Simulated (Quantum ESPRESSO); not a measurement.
# SrTiO3(001), SrO on both faces: a series in the number of cells, part 8 of 16

Aim: how the results for SrTiO3(001), SrO on both faces change with the number of cells.

Quantum ESPRESSO 7.5; plane-wave DFT, PBE, GBRV ultrasoft pseudopotentials.

So far. Step 11 (Potential by pp.x, 1 cells): The slope in the vacuum is 0.100 eV/Å for an applied 0.10 V/Å, as it should be. Step 13 (Relaxing the ions, 2 cells): The relaxation lowers the energy by 29 meV an atom.

### Step 15. Ground state, 2 cells: field 0.1 V/Å

Contents of m1.f1.in:

```
&control
  prefix = 'm1.f1'
  outdir = './out'
  pseudo_dir = './pseudo'
  calculation = 'scf'
  tprnfor = .true.
  tefield = .true.
  dipfield = .true.
/
&system
  ibrav = 0
  nat = 12
  ntyp = 3
  ecutwfc = 40
  ecutrho = 200
  occupations = 'fixed'
  edir = 3
  emaxpos = 0.97
  eopreg = 0.04
  eamp = 0.00194469
  nbnd = 52
/
&electrons
  conv_thr = 1e-09
  mixing_beta = 0.4
  electron_maxstep = 120
  mixing_mode = 'plain'
  startingpot = 'file'
/
ATOMIC_SPECIES
  Sr  87.6200  sr_pbe_v1.uspp.F.UPF
  O   15.9990  o_pbe_v1.2.uspp.F.UPF
  Ti  47.8670  ti_pbe_v1.4.uspp.F.UPF
CELL_PARAMETERS angstrom
  3.93683456500000 0.00000000000000 0.00000000000000
  0.00000000000000 3.93683456500000 0.00000000000000
  0.00000000000000 0.00000000000000 23.86081457162436
ATOMIC_POSITIONS crystal
  Sr  0.000000000000 0.000000000000 0.343250114300
  O   0.500000000000 0.500000000000 0.334389514800
  Ti  0.500000000000 0.500000000000 0.415146388100
  O   0.500000000000 0.000000000000 0.416687898100
  O   0.000000000000 0.500000000000 0.416687898100
  Sr  0.000000000000 0.000000000000 0.500000000000
  O   0.500000000000 0.500000000000 0.500000000000
  Ti  0.500000000000 0.500000000000 0.584853611900
  O   0.500000000000 0.000000000000 0.583312101900
  O   0.000000000000 0.500000000000 0.583312101900
  Sr  0.000000000000 0.000000000000 0.656749885700
  O   0.500000000000 0.500000000000 0.665610485200
K_POINTS automatic
  4 4 1 0 0 0
```

Started as:

```console
cp -r out/m1.f0.save out/m1.f1.save
OMP_NUM_THREADS=1 mpirun -n 8 pw.x -nk 1 -in m1.f1.in > m1.f1.out
```

Log:

```text
[banner, memory and clock lines left out]
Program PWSCF v.7.5 starts
[...]
number of electrons       =        96.00
     number of Kohn-Sham states=           52
     kinetic-energy cutoff     =      40.0000  Ry
     charge density cutoff     =     200.0000  Ry
[...]
number of k points=    10
[...]
Dense  grid:   119239 G-vectors     FFT dimensions: (  36,  36, 216)
[...]
The initial density is read from file :
[...]
negative rho (up, down):  1.963E-01 0.000E+00
[...]
Starting wfcs are   87 randomized atomic wfcs
[...]
negative rho (up, down):  1.963E-01 0.000E+00
[...]
estimated scf accuracy    <       0.00843495 Ry
[...]
negative rho (up, down):  1.963E-01 0.000E+00
[...]
estimated scf accuracy    <       0.02237617 Ry
[...]
negative rho (up, down):  1.963E-01 0.000E+00
[...]
estimated scf accuracy    <       0.00008548 Ry
[...]
negative rho (up, down):  1.963E-01 0.000E+00
[...]
estimated scf accuracy    <       0.00000710 Ry
[...]
negative rho (up, down):  1.963E-01 0.000E+00
[...]
estimated scf accuracy    <       0.00000140 Ry
[...]
negative rho (up, down):  1.963E-01 0.000E+00
[...]
estimated scf accuracy    <       0.00000017 Ry
[...]
negative rho (up, down):  1.963E-01 0.000E+00
[...]
estimated scf accuracy    <       0.00000005 Ry
[...]
negative rho (up, down):  1.963E-01 0.000E+00
[...]
estimated scf accuracy    <          3.8E-09 Ry
[...]
negative rho (up, down):  1.963E-01 0.000E+00
[...]
estimated scf accuracy    <          3.4E-09 Ry
[...]
negative rho (up, down):  1.963E-01 0.000E+00
[...]
Computed dipole along edir(3) :
        Dipole                0.1429 Ry au,          0.3633 Debye
        Dipole field          0.0007 Ry au,
        E field amplitude [Ha a.u.]:  1.9447E-03
        Potential amp.        0.1061 Ry
        Total length         43.2868 bohr
[...]
highest occupied, lowest unoccupied level (ev):     1.7430    3.6511
!    total energy              =    -676.65745935 Ry
     estimated scf accuracy    <          4.0E-10 Ry
[...]
one-electron contribution =   -6126.61628331 Ry
     hartree contribution      =    3088.36898032 Ry
     xc contribution           =    -142.44534958 Ry
     ewald contribution        =    2504.03564625 Ry
     electric field correction =      -0.00045302 Ry
     convergence has been achieved in  10 iterations
     negative rho (up, down):  1.963E-01 0.000E+00
[...]
Total force =     0.009177     Total SCF correction =     0.000080
[...]
```

Elapsed: 43 s, on 8 MPI ranks of Arm Neoverse N1, shared host; peak memory 1.1 GiB; 5.7 min of CPU time.

This step gave:

- free energy: -9206.3937 eV
- dipole along the normal: 0.07564 e·Å
- valence top, on the run's zero: 1.743 eV
- conduction bottom, on the run's zero: 3.651 eV
- gap by band count: 1.908 eV

### Step 16. Relaxation with pw.x, 2 cells: field 0.1 V/Å

m1.r1.in, as its differences from the input of step 15:

```diff
@@ -1,9 +1,11 @@
 &control
-  prefix = 'm1.f1'
+  prefix = 'm1.r1'
   outdir = './out'
   pseudo_dir = './pseudo'
-  calculation = 'scf'
-  tprnfor = .true.
+  nstep = 90
+  forc_conv_thr = 6e-05
+  calculation = 'relax'
   tefield = .true.
   dipfield = .true.
+  etot_conv_thr = 1e-07
 /
@@ -20,10 +22,9 @@
   eamp = 0.00194469
-  nbnd = 52
 /
 &electrons
-  conv_thr = 1e-09
+  conv_thr = 1e-10
   mixing_beta = 0.4
   electron_maxstep = 120
-  mixing_mode = 'plain'
-  startingpot = 'file'
+/
+&ions
 /
```

Started as:

```console
OMP_NUM_THREADS=1 mpirun -n 8 pw.x -nk 1 -in m1.r1.in > m1.r1.out
```

Log:

```text
[banner, memory and clock lines left out]
Program PWSCF v.7.5 starts
[...]
number of electrons       =        96.00
     number of Kohn-Sham states=           48
     kinetic-energy cutoff     =      40.0000  Ry
     charge density cutoff     =     200.0000  Ry
[...]
number of k points=    10
[...]
Dense  grid:   119239 G-vectors     FFT dimensions: (  36,  36, 216)
[...]
negative rho (up, down):  1.927E-01 0.000E+00
[...]
Starting wfcs are   87 randomized atomic wfcs
[...]
negative rho (up, down):  1.906E-01 0.000E+00
[...]
estimated scf accuracy    <       3.67025048 Ry
[...]
negative rho (up, down):  1.910E-01 0.000E+00
[...]
estimated scf accuracy    <       2.05373252 Ry
[...]
negative rho (up, down):  1.921E-01 0.000E+00
[...]
estimated scf accuracy    <       0.24264432 Ry
[...]
negative rho (up, down):  1.940E-01 0.000E+00
[...]
estimated scf accuracy    <       0.04560862 Ry
[...]
negative rho (up, down):  1.955E-01 0.000E+00
[...]
estimated scf accuracy    <       0.01066911 Ry
[...]
negative rho (up, down):  1.959E-01 0.000E+00
[...]
estimated scf accuracy    <       0.00623373 Ry
[...]
negative rho (up, down):  1.963E-01 0.000E+00
[...]
estimated scf accuracy    <       0.00049431 Ry
[...]
negative rho (up, down):  1.964E-01 0.000E+00
[...]
estimated scf accuracy    <       0.00056942 Ry
[...]
negative rho (up, down):  1.964E-01 0.000E+00
[...]
estimated scf accuracy    <       0.00003424 Ry
[...]
negative rho (up, down):  1.964E-01 0.000E+00
[...]
estimated scf accuracy    <       0.00002421 Ry
[...]
negative rho (up, down):  1.964E-01 0.000E+00
[...]
estimated scf accuracy    <       0.00000172 Ry
[...]
negative rho (up, down):  1.963E-01 0.000E+00
[...]
estimated scf accuracy    <       0.00000307 Ry
[...]
negative rho (up, down):  1.963E-01 0.000E+00
[...]
estimated scf accuracy    <       0.00000022 Ry
[...]
negative rho (up, down):  1.963E-01 0.000E+00
[...]
estimated scf accuracy    <          6.1E-09 Ry
[...]
negative rho (up, down):  1.963E-01 0.000E+00
[...]
estimated scf accuracy    <          2.7E-09 Ry
[...]
negative rho (up, down):  1.963E-01 0.000E+00
[...]
estimated scf accuracy    <          1.0E-09 Ry
[...]
negative rho (up, down):  1.963E-01 0.000E+00
[...]
estimated scf accuracy    <          4.4E-10 Ry
[...]
negative rho (up, down):  1.963E-01 0.000E+00
[...]
estimated scf accuracy    <          1.0E-10 Ry
[...]
negative rho (up, down):  1.963E-01 0.000E+00
[...]
highest occupied level (ev):     1.7430
!    total energy              =    -676.65745935 Ry
     estimated scf accuracy    <          4.0E-11 Ry
[...]
one-electron contribution =   -6126.61644904 Ry
     hartree contribution      =    3088.36914278 Ry
     xc contribution           =    -142.44534615 Ry
     ewald contribution        =    2504.03564625 Ry
     electric field correction =      -0.00045318 Ry
     convergence has been achieved in  19 iterations
     negative rho (up, down):  1.963E-01 0.000E+00
[...]
Total force =     0.009183     Total SCF correction =     0.000016
[...]
negative rho (up, down):  1.963E-01 0.000E+00
[...]
negative rho (up, down):  1.963E-01 0.000E+00
[...]
estimated scf accuracy    <       0.00005797 Ry
[...]
negative rho (up, down):  1.963E-01 0.000E+00
[...]
estimated scf accuracy    <       0.00008802 Ry
[...]
negative rho (up, down):  1.963E-01 0.000E+00
[...]
estimated scf accuracy    <       0.00000170 Ry
[...]
negative rho (up, down):  1.963E-01 0.000E+00
[...]
estimated scf accuracy    <       0.00000041 Ry
[...]
negative rho (up, down):  1.963E-01 0.000E+00
[...]
estimated scf accuracy    <       0.00000004 Ry
[...]
negative rho (up, down):  1.963E-01 0.000E+00
[...]
estimated scf accuracy    <       0.00000001 Ry
[...]
negative rho (up, down):  1.963E-01 0.000E+00
[...]
estimated scf accuracy    <          5.0E-09 Ry
[...]
negative rho (up, down):  1.963E-01 0.000E+00
[...]
estimated scf accuracy    <          3.3E-10 Ry
[...]
negative rho (up, down):  1.963E-01 0.000E+00
[...]
highest occupied level (ev):     1.7399
!    total energy              =    -676.65750872 Ry
     estimated scf accuracy    <          6.1E-11 Ry
[...]
one-electron contribution =   -6126.60773731 Ry
     hartree contribution      =    3088.36530643 Ry
     xc contribution           =    -142.44539620 Ry
     ewald contribution        =    2504.03082223 Ry
     electric field correction =      -0.00050387 Ry
     convergence has been achieved in   9 iterations
     negative rho (up, down):  1.963E-01 0.000E+00
[...]
Total force =     0.001919     Total SCF correction =     0.000036
[...]
negative rho (up, down):  1.963E-01 0.000E+00
[...]
negative rho (up, down):  1.963E-01 0.000E+00
[...]
estimated scf accuracy    <       0.00000374 Ry
[...]
negative rho (up, down):  1.963E-01 0.000E+00
[...]
estimated scf accuracy    <       0.00000653 Ry
[...]
negative rho (up, down):  1.963E-01 0.000E+00
[...]
estimated scf accuracy    <       0.00000008 Ry
[...]
negative rho (up, down):  1.963E-01 0.000E+00
[...]
estimated scf accuracy    <       0.00000002 Ry
[...]
negative rho (up, down):  1.963E-01 0.000E+00
[...]
estimated scf accuracy    <          5.9E-09 Ry
[...]
negative rho (up, down):  1.963E-01 0.000E+00
[...]
estimated scf accuracy    <          1.1E-09 Ry
[...]
negative rho (up, down):  1.963E-01 0.000E+00
[...]
estimated scf accuracy    <          1.7E-09 Ry
[...]
negative rho (up, down):  1.963E-01 0.000E+00
[...]
estimated scf accuracy    <          8.2E-10 Ry
[...]
negative rho (up, down):  1.963E-01 0.000E+00
[...]
estimated scf accuracy    <          5.9E-10 Ry
[...]
negative rho (up, down):  1.963E-01 0.000E+00
[...]
estimated scf accuracy    <          3.0E-10 Ry
[...]
negative rho (up, down):  1.963E-01 0.000E+00
[...]
highest occupied level (ev):     1.7396
!    total energy              =    -676.65751176 Ry
     estimated scf accuracy    <          9.5E-12 Ry
[...]
one-electron contribution =   -6126.59502017 Ry
     hartree contribution      =    3088.35884221 Ry
     xc contribution           =    -142.44538940 Ry
     ewald contribution        =    2504.02457036 Ry
     electric field correction =      -0.00051477 Ry
     convergence has been achieved in  11 iterations
     negative rho (up, down):  1.963E-01 0.000E+00
[...]
Total force =     0.001023     Total SCF correction =     0.000010
[...]
negative rho (up, down):  1.963E-01 0.000E+00
[...]
negative rho (up, down):  1.963E-01 0.000E+00
[...]
estimated scf accuracy    <       0.00000109 Ry
[...]
negative rho (up, down):  1.963E-01 0.000E+00
[...]
estimated scf accuracy    <       0.00000199 Ry
[...]
negative rho (up, down):  1.963E-01 0.000E+00
[...]
estimated scf accuracy    <       0.00000003 Ry
[...]
negative rho (up, down):  1.963E-01 0.000E+00
[...]
estimated scf accuracy    <          9.2E-09 Ry
[...]
negative rho (up, down):  1.963E-01 0.000E+00
[...]
estimated scf accuracy    <          3.6E-09 Ry
[...]
negative rho (up, down):  1.963E-01 0.000E+00
[...]
estimated scf accuracy    <          1.1E-09 Ry
[...]
negative rho (up, down):  1.963E-01 0.000E+00
[...]
estimated scf accuracy    <          1.4E-09 Ry
[...]
negative rho (up, down):  1.963E-01 0.000E+00
[...]
estimated scf accuracy    <          8.7E-10 Ry
[...]
negative rho (up, down):  1.963E-01 0.000E+00
[...]
estimated scf accuracy    <          7.3E-11 Ry
[...]
negative rho (up, down):  1.963E-01 0.000E+00
[...]
estimated scf accuracy    <          4.4E-11 Ry
[...]
negative rho (up, down):  1.963E-01 0.000E+00
[...]
highest occupied level (ev):     1.7395
!    total energy              =    -676.65751314 Ry
     estimated scf accuracy    <          2.3E-12 Ry
[...]
one-electron contribution =   -6126.57473614 Ry
     hartree contribution      =    3088.34871481 Ry
     xc contribution           =    -142.44535989 Ry
     ewald contribution        =    2504.01438680 Ry
     electric field correction =      -0.00051872 Ry
     convergence has been achieved in  11 iterations
     negative rho (up, down):  1.963E-01 0.000E+00
[...]
Total force =     0.000849     Total SCF correction =     0.000008
[...]
negative rho (up, down):  1.963E-01 0.000E+00
[...]
negative rho (up, down):  1.963E-01 0.000E+00
[...]
estimated scf accuracy    <       0.00000087 Ry
[...]
negative rho (up, down):  1.963E-01 0.000E+00
[...]
estimated scf accuracy    <       0.00000171 Ry
[...]
negative rho (up, down):  1.963E-01 0.000E+00
[...]
estimated scf accuracy    <       0.00000003 Ry
[...]
negative rho (up, down):  1.963E-01 0.000E+00
[...]
estimated scf accuracy    <       0.00000001 Ry
[...]
negative rho (up, down):  1.963E-01 0.000E+00
[...]
estimated scf accuracy    <          1.0E-09 Ry
[...]
negative rho (up, down):  1.963E-01 0.000E+00
[...]
estimated scf accuracy    <          4.0E-10 Ry
[...]
negative rho (up, down):  1.963E-01 0.000E+00
[...]
estimated scf accuracy    <          1.0E-10 Ry
[...]
negative rho (up, down):  1.963E-01 0.000E+00
[...]
estimated scf accuracy    <          2.0E-11 Ry
[...]
negative rho (up, down):  1.963E-01 0.000E+00
[...]
highest occupied level (ev):     1.7395
!    total energy              =    -676.65751416 Ry
     estimated scf accuracy    <          6.8E-12 Ry
[...]
one-electron contribution =   -6126.54582693 Ry
     hartree contribution      =    3088.33437179 Ry
     xc contribution           =    -142.44531715 Ry
     ewald contribution        =    2503.99977816 Ry
     electric field correction =      -0.00052004 Ry
     convergence has been achieved in   9 iterations
     negative rho (up, down):  1.963E-01 0.000E+00
[...]
Total force =     0.000578     Total SCF correction =     0.000008
[...]
negative rho (up, down):  1.963E-01 0.000E+00
[...]
negative rho (up, down):  1.963E-01 0.000E+00
[...]
estimated scf accuracy    <       0.00000040 Ry
[...]
negative rho (up, down):  1.963E-01 0.000E+00
[...]
estimated scf accuracy    <       0.00000066 Ry
[...]
negative rho (up, down):  1.963E-01 0.000E+00
[...]
estimated scf accuracy    <       0.00000002 Ry
[...]
negative rho (up, down):  1.963E-01 0.000E+00
[...]
estimated scf accuracy    <          8.1E-09 Ry
[...]
negative rho (up, down):  1.963E-01 0.000E+00
[...]
estimated scf accuracy    <          1.2E-09 Ry
[...]
negative rho (up, down):  1.963E-01 0.000E+00
[...]
estimated scf accuracy    <          3.8E-10 Ry
[...]
negative rho (up, down):  1.963E-01 0.000E+00
[...]
estimated scf accuracy    <          2.3E-10 Ry
[...]
negative rho (up, down):  1.963E-01 0.000E+00
[...]
estimated scf accuracy    <          6.5E-11 Ry
[...]
negative rho (up, down):  1.963E-01 0.000E+00
[...]
estimated scf accuracy    <          6.5E-11 Ry
[...]
negative rho (up, down):  1.963E-01 0.000E+00
[...]
estimated scf accuracy    <          2.6E-11 Ry
[...]
negative rho (up, down):  1.963E-01 0.000E+00
[...]
highest occupied level (ev):     1.7396
!    total energy              =    -676.65751454 Ry
     estimated scf accuracy    <          5.6E-12 Ry
[...]
one-electron contribution =   -6126.51703993 Ry
     hartree contribution      =    3088.32016645 Ry
     xc contribution           =    -142.44528258 Ry
     ewald contribution        =    2503.98516091 Ry
     electric field correction =      -0.00051940 Ry
     convergence has been achieved in  11 iterations
     negative rho (up, down):  1.963E-01 0.000E+00
[...]
Total force =     0.000308     Total SCF correction =     0.000010
[...]
negative rho (up, down):  1.963E-01 0.000E+00
[...]
negative rho (up, down):  1.963E-01 0.000E+00
[...]
estimated scf accuracy    <       0.00000007 Ry
[...]
negative rho (up, down):  1.963E-01 0.000E+00
[...]
estimated scf accuracy    <       0.00000006 Ry
[...]
negative rho (up, down):  1.963E-01 0.000E+00
[...]
estimated scf accuracy    <          6.0E-09 Ry
[...]
negative rho (up, down):  1.963E-01 0.000E+00
[...]
estimated scf accuracy    <          9.5E-10 Ry
[...]
negative rho (up, down):  1.963E-01 0.000E+00
[...]
estimated scf accuracy    <          1.6E-10 Ry
[...]
negative rho (up, down):  1.963E-01 0.000E+00
[...]
estimated scf accuracy    <          7.5E-11 Ry
[...]
negative rho (up, down):  1.963E-01 0.000E+00
[...]
estimated scf accuracy    <          1.8E-11 Ry
[...]
negative rho (up, down):  1.963E-01 0.000E+00
[...]
estimated scf accuracy    <          1.1E-11 Ry
[...]
negative rho (up, down):  1.963E-01 0.000E+00
[...]
estimated scf accuracy    <          3.3E-12 Ry
[...]
negative rho (up, down):  1.963E-01 0.000E+00
[...]
Computed dipole along edir(3) :
        Dipole                0.1714 Ry au,          0.4357 Debye
        Dipole field          0.0009 Ry au,
        E field amplitude [Ha a.u.]:  1.9447E-03
        Potential amp.        0.0936 Ry
        Total length         43.2868 bohr
[...]
```

Wall time 5.6 min (8 MPI ranks); peak memory 1.1 GiB; 45 min of CPU time.

Hardly anything moved in the relaxation; the energy changed by under 0.2 meV an atom.

This step gave:

* free energy: -9206.3945 eV
* dipole along the normal: 0.09067 e·Å
* valence top, on the run's zero: 1.740 eV

(Part 8 of 16 ends here.)

[Logs are printed without paths, hosts, clocks, repeated set-up lines and the standing remarks that a program may print on its own settings, such as how far it seeks lower states.]

[Hosts, paths, dates, database ids (printed as entryN), source tags and the programs' standing remarks are cut or masked in the printed files.]

[Maps of the electrostatic potential energy from the unnamed code leave out the sawtooth potential of an applied field or a dipole correction, so their vacuum need not be flat; planar profiles and work functions include it.]
